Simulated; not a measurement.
# BaS (001) on Ta(100): work function and capacitance, part 2 of 4

Aim: how a film of BaS (001) changes the work function of Ta(100), and how thick it looks to a field.

Plane-wave DFT, PBE-D3(BJ), built-in PAW.

So far, work function, upper face (eV): step 2 (the bare metal) 4.02.

**3. Film on the metal, relaxed, 12 atoms, units 1**

System of this step: 1 unit of BaS (001) on Ta(100). The cell holds 12 atoms: 10 Ta, 1 Ba and 1 S. Cell: a = 4.518 Å, b = 4.518 Å, c = 27.697 Å, α = 90.0°, β = 90.0°, γ = 90.0°. Regions: metal, 10 atoms (10 Ta); film, 2 atoms (1 Ba and 1 S). Vacuum lies along c.

The structure is relaxed first, because levels and dipoles at a surface follow the positions of the outer atoms.

input.yaml

```yaml
crystal:
  lattice:
    - [4.51841233, 0.0, 0.0]
    - [0.0, 4.51841233, 0.0]
    - [0.0, 0.0, 27.6974464147]
  atoms:
    - { symbol: Ta, position: [0.0, 0.0, 0.3249397026] }
    - { symbol: Ta, position: [0.5, 0.5, 0.3249397026] }
    - { symbol: Ta, position: [0.0, 0.5, 0.3864069793] }
    - { symbol: Ta, position: [0.5, 0.0, 0.3864069793] }
    - { symbol: Ta, position: [0.0, 0.0, 0.447874256] }
    - { symbol: Ta, position: [0.5, 0.5, 0.447874256] }
    - { symbol: Ta, position: [0.0, 0.5, 0.5093415328] }
    - { symbol: Ta, position: [0.5, 0.0, 0.5093415328] }
    - { symbol: Ta, position: [0.0, 0.0, 0.5708088095] }
    - { symbol: Ta, position: [0.5, 0.5, 0.5708088095] }
    - { symbol: Ba, position: [0.5, 0.5, 0.6750602974] }
    - { symbol: S, position: [0.0, 0.0, 0.6750602974] }
kpoints:
  mp_grid: { grid: [8, 8, 1] }
hamiltonian:
  xc: pbe
  dispersion: d3bj
scf:
  occupations: { method: fermi_dirac, width: 0.1 }
  convergence: { dr2_threshold: 1.0e-09 }
efield:
  axis: 3
  dipole_correction: true
  ramp_position: 0.97
  ramp_width: 0.06
relax:
  f_tol: 0.01
  max_steps: 90
  constraints: [{ sites: [0, 1, 2, 3] }]
output:
  write_potential: true
  write_density: true
  volumetric_format: npy
```

On the command line:

```
> dft run input.yaml --threads 4 --pin off --max-ram 12288MiB --backend cpu --events-out ev --progress --plain --runs-dir out
```

Numbers of over 12 decimals in the logs are rounded to 6 here.

Output:

```text
[...]
Crystal: 12 atoms, lattice volume = 565.472 Å³
Basis set: ecut = 420 eV, 11117 PW (Γ), exchange–correlation on 64×64×384 points (8 copies of the dense FFT grid, shifted against one another)
Bands: 88, of which v1, the nominal top of the filled ones, is band 73 counted from 1 (72 counted from 0)
Symmetry: 8 space group operations
[...]
k-points: 15 of 64
[...]
SCF iter   1: F=—  HF=-106176.706718 eV  |F-HF|=—  |Δ(HF+E_count)|=         —  Δρ=8.85e-3  dr2=8.14e0  ethr=1.77e-3  p=0.123 e·Å  D=3.94e-2 V/Å  ΔV_dip=-1.09 eV  dr2_dipole=8.84e-1  V_vac-E_F(+/−)=3.06/4.15 eV  ⟨swp⟩=12.1  Hψ=7143  notcnv=0
[...]
SCF iter  11: F=-106176.433779 eV  HF=-106176.433779 eV  |F-HF|=1.46e-10  |Δ(HF+E_count)|=   3.39e-9  Δρ=1.65e-7  dr2=2.45e-10  ethr=1.00e-12  p=0.187 e·Å  D=5.97e-2 V/Å  ΔV_dip=-1.65 eV  dr2_dipole=2.64e-12  V_vac-E_F(+/−)=2.48/4.13 eV  ⟨swp⟩=10.0  Hψ=9604  notcnv=0
SCF 1 converged in 11 iterations: F = -106176.433779 eV  dr2 = 2.45e-10
[...]
relax step   1: F+E_penalty+E_count = -106176.43377854 eV  Δ(F+E_penalty+E_count) = +0.000e0 eV  max|allowed force component| = 2.930e0 eV/Å  Δτ_max = 0.0000 Å  (11 SCF iters, accepted)
[...]
iter 1 solved again at ethr=7.49e-4 eV; its pass at ethr=3.10e-3 eV (dr2=1.09e0 eV) is discarded
SCF iter   1: F=—  HF=-106177.145517 eV  |F-HF|=—  |Δ(HF+E_count)|=         —  Δρ=7.04e-3  dr2=1.27e0  ethr=7.49e-4  p=0.187 e·Å  D=5.97e-2 V/Å  ΔV_dip=-1.65 eV  dr2_dipole=2.19e-3  V_vac-E_F(+/−)=2.49/4.14 eV  ⟨swp⟩=1.5  Hψ=4808  notcnv=0
[...]
eigensolver tolerance schedule calibrated: the retry pair's looser diagonalisation under-reported the residual by θ = 0.14 (0.23/decade); ethr = c·dr2/N_el runs at the constant in force after the calibration composes with the one it found (an armed cap, an earlier calibration), c = 1.9e-2
[...]
SCF iter   2: F=—  HF=-106177.040779 eV  |F-HF|=—  |Δ(HF+E_count)|=   1.05e-1  Δρ=3.22e-3  dr2=2.28e-1  ethr=1.68e-4  p=0.232 e·Å  D=7.43e-2 V/Å  ΔV_dip=-2.06 eV  dr2_dipole=9.59e-2  V_vac-E_F(+/−)=2.09/4.15 eV  ⟨swp⟩=5.9  Hψ=3350  notcnv=0
[...]
SCF iter  10: F=-106177.022068 eV  HF=-106177.022068 eV  |F-HF|=7.28e-11  |Δ(HF+E_count)|=   4.22e-9  Δρ=2.50e-7  dr2=7.40e-10  ethr=1.00e-12  p=0.221 e·Å  D=7.06e-2 V/Å  ΔV_dip=-1.96 eV  dr2_dipole=6.49e-11  V_vac-E_F(+/−)=2.18/4.14 eV  ⟨swp⟩=10.1  Hψ=9520  notcnv=0
SCF 2 converged in 10 iterations: F = -106177.022068 eV  dr2 = 7.40e-10
[...]
relax step   2: F+E_penalty+E_count = -106177.02206806 eV  Δ(F+E_penalty+E_count) = -5.883e-1 eV  max|allowed force component| = 8.003e-1 eV/Å  Δτ_max = 0.1949 Å  (10 SCF iters, accepted)
[...]
SCF iter  11: F=-106177.110422 eV  HF=-106177.110422 eV  |F-HF|=2.33e-10  |Δ(HF+E_count)|=   1.03e-9  Δρ=1.76e-7  dr2=3.47e-10  ethr=1.00e-12  p=0.234 e·Å  D=7.47e-2 V/Å  ΔV_dip=-2.07 eV  dr2_dipole=8.23e-14  V_vac-E_F(+/−)=2.07/4.14 eV  ⟨swp⟩=8.4  Hψ=10426  notcnv=0
SCF 3 converged in 11 iterations: F = -106177.110422 eV  dr2 = 3.47e-10
relax step   3: F+E_penalty+E_count = -106177.11042222 eV  Δ(F+E_penalty+E_count) = -8.835e-2 eV  max|allowed force component| = 3.995e-1 eV/Å  Δτ_max = 0.2000 Å  (11 SCF iters, accepted)
[...]
relax step   4: F+E_penalty+E_count = -106177.12992554 eV  Δ(F+E_penalty+E_count) = -1.950e-2 eV  max|allowed force component| = 8.289e-2 eV/Å  Δτ_max = 0.0546 Å  (10 SCF iters, accepted)
[...]
relax step   5: F+E_penalty+E_count = -106177.13230823 eV  Δ(F+E_penalty+E_count) = -2.383e-3 eV  max|allowed force component| = 3.166e-2 eV/Å  Δτ_max = 0.0180 Å  (9 SCF iters, accepted)
[...]
relax step   6: F+E_penalty+E_count = -106177.13273683 eV  Δ(F+E_penalty+E_count) = -4.286e-4 eV  max|allowed force component| = 1.014e-2 eV/Å  Δτ_max = 0.0226 Å  (9 SCF iters, accepted)
SCF iter   1: F=—  HF=-106177.131895 eV  |F-HF|=—  |Δ(HF+E_count)|=         —  Δρ=7.33e-5  dr2=3.16e-4  ethr=1.58e-6  p=0.241 e·Å  D=7.71e-2 V/Å  ΔV_dip=-2.14 eV  dr2_dipole=6.96e-5  V_vac-E_F(+/−)=2.00/4.14 eV  ⟨swp⟩=2.0  Hψ=2128  notcnv=0
[...]
SCF iter   7: F=-106177.132750 eV  HF=-106177.132750 eV  |F-HF|=5.24e-10  |Δ(HF+E_count)|=  4.80e-10  Δρ=8.58e-8  dr2=3.24e-10  ethr=1.00e-12  p=0.241 e·Å  D=7.71e-2 V/Å  ΔV_dip=-2.14 eV  dr2_dipole=1.40e-10  V_vac-E_F(+/−)=2.00/4.14 eV  ⟨swp⟩=9.9  Hψ=9251  notcnv=0
SCF 7 converged in 7 iterations: F = -106177.132750 eV  dr2 = 3.24e-10
relax step   7: F+E_penalty+E_count = -106177.13274996 eV  Δ(F+E_penalty+E_count) = -1.313e-5 eV  max|allowed force component| = 9.785e-4 eV/Å  Δτ_max = 0.0025 Å  (7 SCF iters, accepted)
NSCF: frozen V_eff on 15 k-points
the band table was solved once a step of the walk had ended and its energy, with any forces and stress, was formed, with the checks that follow a solve (6267 applications of the Hamiltonian). They found nothing against the state; the energy, forces and stress were not computed again (output.eigenvalues in the input reference)
[...]
SCF converged after 7 iterations
Free energy (F): -106177.132750 eV
[...]
Internal energy: -106176.723866 eV  (E = F + TS)
E sigma→0 (E₀):  -106176.928308 eV
Entropy (-TS):   -0.408884 eV (-34.074 meV/atom)
Fermi energy:    5.320840 eV
Dipole field:    D = 0.077118 V/Å  (p = 0.240994 e·Å, saw-weighted, corrected)
Work function:   Φ+ = 2.0011 eV   Φ− = 4.1371 eV
[...]
--- Forces (eV/Å), atoms counted from 1 ---
  atom   1  Ta     0.00000000     0.00000000     0.70118604
  atom   2  Ta     0.00000000     0.00000000     0.81487569
  atom   3  Ta    -0.00000000     0.00000000    -0.75784700
  atom   4  Ta     0.00000000     0.00000000    -0.75784700
  atom   5  Ta    -0.00000000     0.00000000     0.00067855
  atom   6  Ta     0.00000000     0.00000000    -0.00002899
  atom   7  Ta    -0.00000000     0.00000000    -0.00037398
  atom   8  Ta     0.00000000     0.00000000    -0.00037398
  atom   9  Ta     0.00000000     0.00000000     0.00024377
  atom  10  Ta     0.00000000     0.00000000    -0.00097846
  atom  11  Ba     0.00000000     0.00000000     0.00020846
  atom  12  S      0.00000000     0.00000000     0.00023664
  max |Σ_I F_I| component: 2.03e-5 eV/Å
--- Band table (eV; the first three rows and the last of 15) ---
  k-point 0: bands = [... 69 lower, 5.4958, 5.4958, 5.6619, 5.6619, 5.8428, 5.9462, 5.9462, 5.9625, ... 11 higher]
  k-point 1: bands = [... 69 lower, 5.2787, 5.3632, 5.3978, 5.6920, 5.8076, 5.8390, 5.8661, 6.1772, ... 11 higher]
  k-point 2: bands = [... 69 lower, 4.8151, 5.0015, 5.1602, 5.4764, 5.4881, 5.6441, 5.7281, 5.8616, ... 11 higher]
  k-point 14: bands = [... 69 lower, 5.0844, 5.1539, 5.1539, 5.2982, 5.4282, 5.5073, 5.5073, 5.8132, ... 11 higher]
--- Relaxed structure (7 steps of the walk, 7 accepted, 0 SCFs on fresh bases) ---
  F+E_penalty+E_count = -106177.13274996 eV   max|allowed force component| = 9.785e-4 eV/Å
  atoms:
    - { symbol: Ta, position: [0.0, 0.0, 0.3249397026] }
    - { symbol: Ta, position: [0.5, 0.5, 0.3249397026] }
    - { symbol: Ta, position: [0.0, 0.5, 0.386407] }
    - { symbol: Ta, position: [0.5, 0.0, 0.386407] }
    - { symbol: Ta, position: [0, 0.0, 0.447582] }
    - { symbol: Ta, position: [0.5, 0.5, 0.449090] }
    - { symbol: Ta, position: [0, 0.5, 0.510806] }
    - { symbol: Ta, position: [0.5, 0.0, 0.510806] }
    - { symbol: Ta, position: [0, 0.0, 0.577023] }
    - { symbol: Ta, position: [0.5, 0.5, 0.562373] }
    - { symbol: Ba, position: [0.5, 0.5, 0.672331] }
    - { symbol: S, position: [0, 0.0, 0.667334] }
```

The job ended after 3 min (4 threads of Arm Neoverse V1, shared host; peak memory 1.6 GiB; 12 min of CPU time).

Step by step:

```tsv
step	energy less that of the first step (eV)	largest force component (eV/Å)
1	0.0000	2.9300
2	-0.5883	0.8003
3	-0.6766	0.3995
4	-0.6961	0.0829
5	-0.6985	0.0317
6	-0.6990	0.0101
7	-0.6990	0.0010
```

The run keeps the 8 symmetry operations that it works with, so distortions that break them were not tested.

The atoms that moved most (Å):

```tsv
atom	dx	dy	dz	length
Ta10	0.000	0.000	-0.234	0.234
S12	0.000	0.000	-0.214	0.214
Ta9	0.000	0.000	0.172	0.172
Ba11	0.000	0.000	-0.076	0.076
Ta7	0.000	0.000	0.041	0.041
Ta8	0.000	0.000	0.041	0.041
Ta6	0.000	0.000	0.034	0.034
Ta5	0.000	0.000	-0.008	0.008
```

This step gave:

```yaml
energy_at_zero_smearing: -106176.9283 eV
work_function_upper_face: 2.001 eV
work_function_lower_face: 4.137 eV
dipole_along_the_normal: 0.2410 e·Å
step_between_the_vacuum_levels: -2.136 eV
```

Running mean over 1.702 and then 3.195 Å of the planar mean; the ramp of the sawtooth is left out. Electron's electrostatic potential energy less the Fermi level against z:

z (Å), electron's electrostatic potential energy less the Fermi level (eV) and a bar from the least value:
```
      3.5        4.1 ##############################
      4.0        4.1 ##############################
      4.5        4.1 ##############################
      5.0        4.1 ##############################
      5.5        3.9 ##############################
      6.0        3.6 #############################
      6.5        2.7 ###########################
      7.0        1.0 ########################
      7.5       -1.2 ###################
      8.0       -3.5 ###############
      8.5       -5.7 ##########
      9.0       -7.8 ######
      9.5       -9.5 ###
     10.0      -10.4 #
     10.5      -10.7 
     11.0      -10.7 
     11.5      -10.6 
     12.0      -10.5 #
     12.5      -10.6 #
     13.0      -10.6 
     13.5      -10.8 
     14.0      -10.8 
     14.5      -10.7 
     15.0      -10.2 #
     15.5       -9.1 ####
     16.0       -7.8 ######
     16.5       -6.8 ########
     17.0       -6.2 #########
     17.5       -5.7 ##########
     18.0       -5.1 ###########
     18.5       -4.6 ############
     19.0       -4.1 ##############
     19.5       -3.2 ###############
     20.0       -1.9 ##################
     20.5       -0.4 #####################
     21.0        0.8 #######################
     21.5        1.6 #########################
     22.0        1.8 #########################
     22.5        1.9 ##########################
     23.0        2.0 ##########################
     23.5        2.0 ##########################
     24.0        2.0 ##########################
     24.5        2.0 ##########################
```

The relaxation took 7 steps and lowered the energy by 0.70 eV; the largest force on the free atoms ends at 9.8e-4 eV/Å.

The work function is now 2.00 eV, -2.02 eV from the bare metal.

**4. Single point, 12 atoms, units 1, field 0.1 V/Å**

A sawtooth potential applies the field, turning back in the middle of the vacuum. With the dipole correction the typed value is the field outside the slab. The induced dipole is small, so the SCF threshold is tight.

input.yaml

```yaml
crystal:
  lattice:
    - [4.51841233, 0.0, 0.0]
    - [0.0, 4.51841233, 0.0]
    - [0.0, 0.0, 27.6974464147]
  atoms:
    - { symbol: Ta, position: [0.0, 0.0, 0.3249397026] }
    - { symbol: Ta, position: [0.5, 0.5, 0.3249397026] }
    - { symbol: Ta, position: [0.0, 0.5, 0.3864069793] }
    - { symbol: Ta, position: [0.5, 0.0, 0.3864069793] }
    - { symbol: Ta, position: [0.0, 0.0, 0.4475824558] }
    - { symbol: Ta, position: [0.5, 0.5, 0.4490896289] }
    - { symbol: Ta, position: [0.0, 0.5, 0.5108059719] }
    - { symbol: Ta, position: [0.5, 0.0, 0.5108059719] }
    - { symbol: Ta, position: [0.0, 0.0, 0.5770234261] }
    - { symbol: Ta, position: [0.5, 0.5, 0.5623729508] }
    - { symbol: Ba, position: [0.5, 0.5, 0.6723308354] }
    - { symbol: S, position: [0.0, 0.0, 0.6673340085] }
kpoints:
  mp_grid: { grid: [8, 8, 1] }
hamiltonian:
  xc: pbe
  dispersion: d3bj
scf:
  occupations: { method: fermi_dirac, width: 0.1 }
  convergence: { dr2_threshold: 1.0e-10 }
efield:
  axis: 3
  dipole_correction: true
  ramp_position: 0.97
  ramp_width: 0.06
  amplitude: 0.1
output:
  write_potential: true
  write_density: true
  volumetric_format: npy
```

Output:

```text
[...]
Crystal: 12 atoms, lattice volume = 565.472 Å³
Basis set: ecut = 420 eV, 11117 PW (Γ)
Bands: 88, of which v1, the nominal top of the filled ones, is band 73 counted from 1 (72 counted from 0)
Symmetry: 8 space group operations
[...]
k-points: 15 of 64
[...]
SCF iter   1: F=—  HF=-106187.056561 eV  |F-HF|=—  |Δ(HF+E_count)|=         —  Δρ=4.33e-2  dr2=1.38e2  ethr=3.10e-3  p=0.148 e·Å  D=4.72e-2 V/Å  ΔV_dip=-1.31 eV  dr2_dipole=1.63e0  V_vac-E_F(+/−)=8.10/6.87 eV  ⟨swp⟩=12.0  Hψ=7373  notcnv=0
[...]
SCF iter  18: F=-106177.165141 eV  HF=-106177.165141 eV  |F-HF|=4.37e-11  |Δ(HF+E_count)|=  2.18e-10  Δρ=4.83e-8  dr2=3.28e-11  ethr=1.00e-12  p=0.405 e·Å  D=1.30e-1 V/Å  ΔV_dip=-3.59 eV  dr2_dipole=5.61e-14  V_vac-E_F(+/−)=2.50/3.54 eV  ⟨swp⟩=18.1  Hψ=7173  notcnv=0
SCF 1 converged in 18 iterations: F = -106177.165141 eV  dr2 = 3.28e-11
[...]
SCF converged after 18 iterations
Free energy (F): -106177.165141 eV
[...]
Internal energy: -106176.758138 eV  (E = F + TS)
E sigma→0 (E₀):  -106176.961640 eV
Entropy (-TS):   -0.407003 eV (-33.917 meV/atom)
Fermi energy:    5.328672 eV
Dipole field:    D = 0.129552 V/Å  (p = 0.404851 e·Å, saw-weighted, corrected)
Work function:   not extracted (applied field tilts the vacuum); planar V_es + V_field profile in the machine report
[...]
--- Band table (eV; the first three rows and the last of 15) ---
  k-point 0: bands = [... 69 lower, 5.5024, 5.5024, 5.6693, 5.6693, 5.8502, 5.9536, 5.9536, 5.9659, ... 11 higher]
  k-point 1: bands = [... 69 lower, 5.2858, 5.3922, 5.4047, 5.7012, 5.8156, 5.8465, 5.8732, 6.1877, ... 11 higher]
  k-point 2: bands = [... 69 lower, 4.8224, 5.0087, 5.1672, 5.4829, 5.4946, 5.6592, 5.7357, 5.8732, ... 11 higher]
  k-point 14: bands = [... 69 lower, 5.0919, 5.1613, 5.1613, 5.3052, 5.4359, 5.5131, 5.5131, 5.8208, ... 11 higher]
```

Elapsed: 78 s, on 4 threads; peak memory 1.7 GiB.

Reading the cycles: dr2 is the Hartree energy of the density residual (eV), the measure of convergence; HF is the Harris–Foulkes estimate of the energy, which meets the free energy F at convergence.

This step gave:

```
energy at zero smearing : -106176.9616 eV
dipole along the normal : 0.4049 e·Å
```

The dipole is 0.405 e·Å.

**5. Single point, 12 atoms, units 1, field -0.1 V/Å**

input.yaml, as its differences from that of step 4:

```diff
@@ -31,3 +31,3 @@
   ramp_width: 0.06
-  amplitude: 0.1
+  amplitude: -0.1
 output:
```

Output:

```text
[...]
Crystal: 12 atoms, lattice volume = 565.472 Å³
Basis set: ecut = 420 eV, 11117 PW (Γ)
Bands: 88, of which v1, the nominal top of the filled ones, is band 73 counted from 1 (72 counted from 0)
Symmetry: 8 space group operations
[...]
k-points: 15 of 64
[...]
SCF iter   1: F=—  HF=-106187.103513 eV  |F-HF|=—  |Δ(HF+E_count)|=         —  Δρ=4.33e-2  dr2=1.38e2  ethr=3.10e-3  p=-0.147 e·Å  D=-4.72e-2 V/Å  ΔV_dip=1.31 eV  dr2_dipole=1.43e0  V_vac-E_F(+/−)=6.88/8.13 eV  ⟨swp⟩=12.3  Hψ=7362  notcnv=0
[...]
SCF iter  20: F=-106177.117149 eV  HF=-106177.117149 eV  |F-HF|=5.82e-11  |Δ(HF+E_count)|=  7.28e-11  Δρ=3.34e-8  dr2=2.10e-11  ethr=1.00e-12  p=0.072 e·Å  D=2.32e-2 V/Å  ΔV_dip=-0.64 eV  dr2_dipole=8.92e-13  V_vac-E_F(+/−)=1.49/4.69 eV  ⟨swp⟩=17.2  Hψ=6648  notcnv=0
SCF 1 converged in 20 iterations: F = -106177.117149 eV  dr2 = 2.10e-11
[...]
SCF converged after 20 iterations
Free energy (F): -106177.117149 eV
[...]
Internal energy: -106176.706547 eV  (E = F + TS)
E sigma→0 (E₀):  -106176.911848 eV
Entropy (-TS):   -0.410602 eV (-34.217 meV/atom)
Fermi energy:    5.301914 eV
Dipole field:    D = 0.023172 V/Å  (p = 0.072411 e·Å, saw-weighted, corrected)
Work function:   not extracted (applied field tilts the vacuum); planar V_es + V_field profile in the machine report
[...]
--- Band table (eV; the first three rows and the last of 15) ---
  k-point 0: bands = [... 69 lower, 5.4782, 5.4782, 5.6434, 5.6434, 5.8243, 5.9277, 5.9277, 5.9503, ... 11 higher]
  k-point 1: bands = [... 69 lower, 5.2605, 5.3230, 5.3797, 5.6716, 5.7883, 5.8204, 5.8478, 6.1524, ... 11 higher]
  k-point 2: bands = [... 69 lower, 4.7967, 4.9833, 5.1422, 5.4588, 5.4704, 5.6173, 5.7092, 5.8382, ... 11 higher]
  k-point 14: bands = [... 69 lower, 5.0658, 5.1359, 5.1359, 5.2804, 5.4095, 5.4909, 5.4909, 5.7946, ... 11 higher]
```

It took 83 s on 4 threads; peak memory 1.7 GiB; 5.5 min of CPU time.

Numbers from this step:

| Property | Result |
| --- | --- |
| energy at zero smearing | -106176.9118 eV |
| dipole along the normal | 0.07241 e·Å |

The dipole is 0.0724 e·Å.

[end of part 2 of 4]

[Logs are printed without paths, hosts, clocks, repeated set-up lines and the standing remarks that a program may print on its own settings, such as how far it seeks lower states.]

[Hosts, paths, dates, database ids (printed as entryN), source tags and the programs' standing remarks are cut or masked in the printed files.]

[Maps of the electrostatic potential energy from the program leave out the sawtooth potential of an applied field or a dipole correction, so their vacuum need not be flat; planar profiles and work functions include it.]
